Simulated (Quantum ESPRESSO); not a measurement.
# Layer couplings in the polytypes of germanium: the energy of the 8H stacking and the cost of stacking faults and twins in the cubic form

Germanium normally has the cubic diamond structure, 3C, with an indirect gap. Its hexagonal form 2H has a direct gap, which makes it of interest for light emission. Both consist of the same double layers, stacked differently, and a crystal grown for one stacking often contains pieces of the other. We ask what couplings between double layers reproduce the energies of four simple stackings, what they predict for 8H, and what a planar fault then costs in the cubic crystal.

## Stackings as chains of spins

A double layer can take one of three lateral positions, A, B or C. Each is placed on the one below in one of two senses: $\sigma=+1$ for the steps A→B→C→A, $\sigma=-1$ for the reverse. Cubic stacking keeps the sense and 2H alternates it.

Reversing all spins gives the same crystal in another orientation, so only even products of spins can enter the energy. We keep products of two spins and stop at third neighbours. These are the two approximations of the axial next-nearest-neighbour Ising model in this extended form. Per double layer,

$$E=J_0-J_1\langle\sigma\sigma_1\rangle-J_2\langle\sigma\sigma_2\rangle-J_3\langle\sigma\sigma_3\rangle ,$$

where $\langle\sigma\sigma_n\rangle$ is the mean product of spins $n$ apart. In 3C every product is 1. Taking its energy as zero gives $J_0=J_1+J_2+J_3$, and therefore

$$E=\sum_{n=1}^{3}J_n\left(1-\langle\sigma\sigma_n\rangle\right).$$

The stackings 2H, 4H, 6H and 8H consist of $m$ spins up followed by $m$ down, with $m=1,2,3,4$. For $n\le m$, each reversal is straddled by $n$ unlike pairs, and there is one reversal per $m$ layers, so

$$\langle\sigma\sigma_n\rangle=1-\frac{2n}{m}.$$

For $n$ between $m$ and $2m$ the products retrace their values, and after $2m$ layers they repeat. Inserting them gives

$$E_{2H}=2J_1+2J_3,\qquad E_{4H}=J_1+2J_2+J_3,\qquad E_{6H}=\tfrac23J_1+\tfrac43J_2+2J_3 .$$

The first equation fixes $J_1+J_3$, the second then gives $J_2$, and the third separates $J_3$ from $J_1$:

$$J_2=\tfrac12\left(E_{4H}-\tfrac12E_{2H}\right),\quad J_3=\tfrac34\left(E_{6H}-\tfrac13E_{2H}-\tfrac43J_2\right),\quad J_1=\tfrac12E_{2H}-J_3 .$$

## Faults as broken pairs

Each pair of spins turned from like to unlike costs $2J_n$.

- An intrinsic fault turns one spin. It breaks two pairs at every distance, at a cost of $4(J_1+J_2+J_3)$.
- An extrinsic fault turns two adjacent spins. It breaks two first-neighbour pairs and four at each larger distance, at a cost of $4J_1+8J_2+8J_3$.
- A twin turns all spins beyond a plane. It breaks $n$ pairs at distance $n$, at a cost of $2J_1+4J_2+6J_3$.

These costs are per 1×1 column. The column's area on (111) is that of a rhombus of side $a_0/\sqrt2$, so $A=\tfrac{\sqrt3}{4}a_0^2$.

## The couplings of germanium

| quantity | symbol | value | unit | origin |
| --- | --- | --- | --- | --- |
| mean product of spins 1 apart in 8H (ABCABACB) | $\langle\sigma\sigma_1\rangle$ | 0.5 | – | counted from the sequence |
| mean product of spins 2 apart in 8H (ABCABACB) | $\langle\sigma\sigma_2\rangle$ | 0 | – | counted from the sequence |
| mean product of spins 3 apart in 8H (ABCABACB) | $\langle\sigma\sigma_3\rangle$ | −0.5 | – | counted from the sequence |
| cubic lattice constant of 3C | $a_0$ | 5.671 | Å | computed [1] |

[1] Computed: Quantum ESPRESSO 7.5, plane waves, GBRV 1.5 ultrasoft potentials, PBEsol, cell and atoms relaxed.

Energies of a pair of atoms (one double layer in a 1×1 column) above the 3C stacking, and mean products of the layer spins (computed: Quantum ESPRESSO 7.5, plane waves, GBRV 1.5 ultrasoft potentials, PBEsol, cell and atoms relaxed):

| stacking | sequence | ⟨σσ₁⟩ | ⟨σσ₂⟩ | ⟨σσ₃⟩ | E (meV) |
| --- | --- | --- | --- | --- | --- |
| 3C | ABC | 1.000 | 1.000 | 1.000 | 0.00 |
| 2H | AB | −1.000 | 1.000 | −1.000 | 30.43 |
| 4H | ABCB | 0.000 | −1.000 | 0.000 | 12.50 |
| 6H | ABCACB | 0.333 | −0.333 | −1.000 | 7.32 |

$$J_2=\frac{12.50-30.43/2}{2}=-1.36\ \text{meV}$$

$$J_3=0.75\left[7.32-\frac{30.43}{3}-\frac{4\times(-1.36)}{3}\right]=-0.757\ \text{meV}$$

$$J_1=\frac{30.43}{2}+0.757=16.0\ \text{meV}$$

The positive $J_1$ favours cubic stacking. The two negative couplings oppose it weakly.

## The 8H stacking

$$E^*=16.0\times0.5-1.36\times1-0.757\times1.5=8.00-1.36-1.14=5.50\ \text{meV}$$

A cruder estimate uses only the share of hexagonal layers, $(1-\langle\sigma\sigma_1\rangle)/2$, which is one quarter in 8H:

$$E^*_{\rm lin}=30.43\times\frac{1-0.5}{2}=7.61\ \text{meV}$$

## Faults and twins in the cubic crystal

$$A=\frac{\sqrt3}{4}\times(5.671\ \text{Å})^2=13.93\ \text{Å}^2$$

With 1 meV/Å² = 16.022 mJ/m²,

$$\gamma_{ISF}=\frac{4\times(16.0-1.36-0.757)}{13.93}\times16.022=63.9\ \text{mJ/m}^2$$

$$\gamma_{ESF}=\frac{4\times16.0-8\times1.36-8\times0.757}{13.93}\times16.022=54.1\ \text{mJ/m}^2$$

$$\gamma_T=\frac{2\times16.0-4\times1.36-6\times0.757}{13.93}\times16.022=25.3\ \text{mJ/m}^2$$

The extrinsic fault is cheaper than the intrinsic one because $J_2$ and $J_3$ are negative.

## What the 8H test shows

| quantity | by hand | reference | unit | hand value less reference |
| --- | --- | --- | --- | --- |
| energy of 8H, three couplings | 5.50 | 4.88 (a) | meV | +0.620 |
| energy of 8H, proportional to hexagonality | 7.61 | 4.88 (a) | meV | +2.73 |

(a) Full calculation, as in [1].

The reference is a full calculation of 8H at the same PBEsol level, so it tests the expansion in couplings and not the functional. Three couplings overestimate the energy by 13%, against 56% for the hexagonal share alone.

The formulas show where the remaining miss can come from. For 8H the model gives $\tfrac12J_1+J_2+\tfrac32J_3$, which is exactly $\tfrac34E_{6H}$. Both stackings are rows of twin boundaries, three layers apart in 6H and four in 8H, and couplings up to third neighbours do not let these boundaries interact. The full calculations give a ratio of 4.88/7.32 = 0.667 instead of 0.75, so a boundary costs less at the wider spacing.

A fourth-neighbour coupling would add $\tfrac43J_4$ to 6H and $2J_4$ to 8H, hence $E_{8H}-\tfrac34E_{6H}=J_4$. If it alone causes the miss, $J_4$ is about −0.6 meV. The 6H energy then fixes only the sum $J_3+J_4$, so most of the value found above for $J_3$ belongs to $J_4$, and the series has not died out at third neighbours. A full calculation of the 9R stacking (spin pattern ++−) supports this: its energy lies below the three-coupling value, as a negative $J_4$ requires.

A four-spin term over consecutive layers cannot be the cause. If a negative product costs $2K$, such a term adds $\tfrac43K$ to 6H and $K$ to 8H, which keeps the ratio at three quarters.

Numerical noise may contribute. The density of the k mesh along the stacking axis differs between the cells, and PBEsol nearly closes the gap of germanium, which slows convergence with the mesh. Noise of a few tenths of a meV is smaller than the miss, but errors of roughly a third of a meV each, upward in 6H and downward in 8H, would together produce it.

## How far to trust the fault energies, and the next calculation

Substituting the couplings back gives the fault costs directly in terms of the stackings:

$$A\gamma_{ISF}=E_{2H}+2E_{4H},\qquad A\gamma_{ESF}=2E_{4H}+3E_{6H},\qquad A\gamma_T=3E_{6H}.$$

The first step is to include 8H in the fit and so determine $J_4$. The true costs contain $4J_4$, $8J_4$ and $8J_4$, of which the right-hand sides already hold 0, $4J_4$ and $4J_4$. Each fault therefore lacks $4J_4$, and all three energies would fall by about 3 mJ/m². This matters most for the twin, the cheapest of them.

The intrinsic fault has a further contribution, from the four-spin term, which the 8H test cannot reveal. Its single turned spin lies in four groups of four consecutive layers and costs $8K$, while 2H and 4H contain no such cost. With $J_4$ taken from 8H, the full calculation of 9R shows that $K$ is small, about 0.1 meV. This is too small to separate from numerical noise, and it would change the intrinsic fault energy by only about 1 mJ/m².

The better calculation after that places each fault in a large cubic cell. There the layers are held to the in-plane lattice constant of the host, whereas each polytype here was relaxed on its own. Holding the polytypes in the same way could only raise their energies above 3C, and since all coefficients above are positive, this correction raises all three fault energies. Vibrations, left out here, can also shift energy differences this small at growth temperature.

Measured cost of this study's runs, whether or not they are used above (Quantum ESPRESSO's pw.x, PBEsol, Ge, cutoff 680.3 eV), on shared hosts:

| run | atoms | k-mesh | hardware | wall time |
| --- | --- | --- | --- | --- |
| cell relaxation | 2 | 10×10×10 | 8 MPI ranks of Arm Neoverse V2 | 16 s |
| cell relaxation | 16 | 10×10×2 | 8 MPI ranks of Arm Neoverse V1 | 39 min |
| cell relaxation and bands at fixed density | 12 | 10×10×2 | 8 MPI ranks of Arm Neoverse N1 | 26 min |
| cell relaxation and bands at fixed density | 8 | 10×10×3 | 8 MPI ranks of Arm Neoverse V1 | 6.7 min |
| cell relaxation | 6 | 10×10×10 | 8 MPI ranks of Arm Neoverse V2 | 39 min |
| cell relaxation | 4 | 10×10×5 | 8 MPI ranks of Arm Neoverse V1 | 1.7 min |
